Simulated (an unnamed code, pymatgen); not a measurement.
**What cell gives these lines?**

The list is the powder pattern of one crystalline phase, taken with Cr Kα (mean) X-rays, λ = 2.291 Å. Its formula is BaCu1.9Ti2. Its calculated density is 5.52 g/cm³.

The pattern is calculated, not measured: kinematic powder X-ray diffraction, neutral independent atoms without anomalous dispersion, Lorentz-polarisation factor of an unpolarised beam without monochromator (pymatgen; isotropic B of 0.45 Å² (Ba), 0.71 Å² (Cu) and 0.8 Å² (Ti)). Listed are lines of intensity 0.1 or more between 10° and 90°.

2θ in degrees (relative intensity): 26.176 (3.0), 31.838 (35), 41.378 (14), 49.624 (100), 49.878 (92), 53.860 (14), 59.952 (68), 66.536 (0.7), 69.496 (9.1), 70.116 (3.1), 76.457 (8.5), 81.654 (45), 84.808 (16), 85.586 (0.7), 89.916 (23)

Q: What are the crystal system, the lattice parameters and the possible space groups?

A cell with tetragonal axes accounts for every line: 1/d² = (h² + k²)/a² + l²/c². Least squares over the listed lines gives 1/a² = 0.047561 and 1/c² = 0.009770 Å⁻².

| 2θ (°) | 1/d² obs | hkl | 1/d² calc |
| --- | --- | --- | --- |
| 26.176 | 0.03908 | 002 | 0.03908 |
| 31.838 | 0.05733 | 101 | 0.05733 |
| 41.378 | 0.09512 | 110 | 0.09512 |
| 49.624 | 0.13420 | 112 | 0.13420 |
| 49.878 | 0.13549 | 103 | 0.13549 |
| 53.860 | 0.15632 | 004 | 0.15632 |
| 59.952 | 0.19025 | 200 | 0.19025 |
| 66.536 | 0.22933 | 202 | 0.22933 |
| 69.496 | 0.24758 | 211 | 0.24758 |
| 70.116 | 0.25145 | 114 | 0.25144 |
| 76.457 | 0.29182 | 105 | 0.29181 |
| 81.654 | 0.32574 | 213 | 0.32574 |
| 84.808 | 0.34657 | 204 | 0.34657 |
| 85.586 | 0.35172 | 006 | 0.35172 |
| 89.916 | 0.38049 | 220 | 0.38049 |

Cell: a = 4.5853 Å, c = 10.1170 Å; volume 212.7 Å³.

All indices obey h+k+l=2n, so the lattice is body-centred (I). The space group sets no further condition on zones or rows. Absences alone leave I4, I-4, I4/m, I422, I4mm, I-4m2, I-42m and I4/mmm; intensities must choose among them.

Z = ρV/(1.6605 M) = 5.52 × 212.7/(1.6605 × 353.80) = 2.00, so Z = 2.

The structure behind the pattern is BaCu₁.₉Ti₂ in I4/mmm (no. 139):

```csv
site,atom,x,y,z,occupancy
2a,Ba,0,0,0,1
4d,Cu,1/2,0,1/4,0.95
4e,Ti,0,0,0.3472,1
```

A made-up structure: cell and coordinates come from a PBEsol relaxation of a made-up starting structure. For this simulation it was changed by hand, without relaxation: 0.05 of the Cu site 2 is left empty.

Wall times of the underlying runs (BaTi2Cu2), all on 4 threads of Arm Neoverse V2, shared host:

| program | run | level | atoms | k-mesh | cutoff | wall time |
| --- | --- | --- | --- | --- | --- | --- |
| pymatgen | X-ray powder pattern | – | – | – | – | 1.1 s |
| unnamed code | cell relaxation | PBEsol, spin-polarised | 5 | 9×9×9 | 420 eV | 2.2 min |

[Logs are printed without paths, hosts, clocks, repeated set-up lines and the standing remarks that a program may print on its own settings, such as how far it seeks lower states.]

[A formula made up here can match a known compound.]
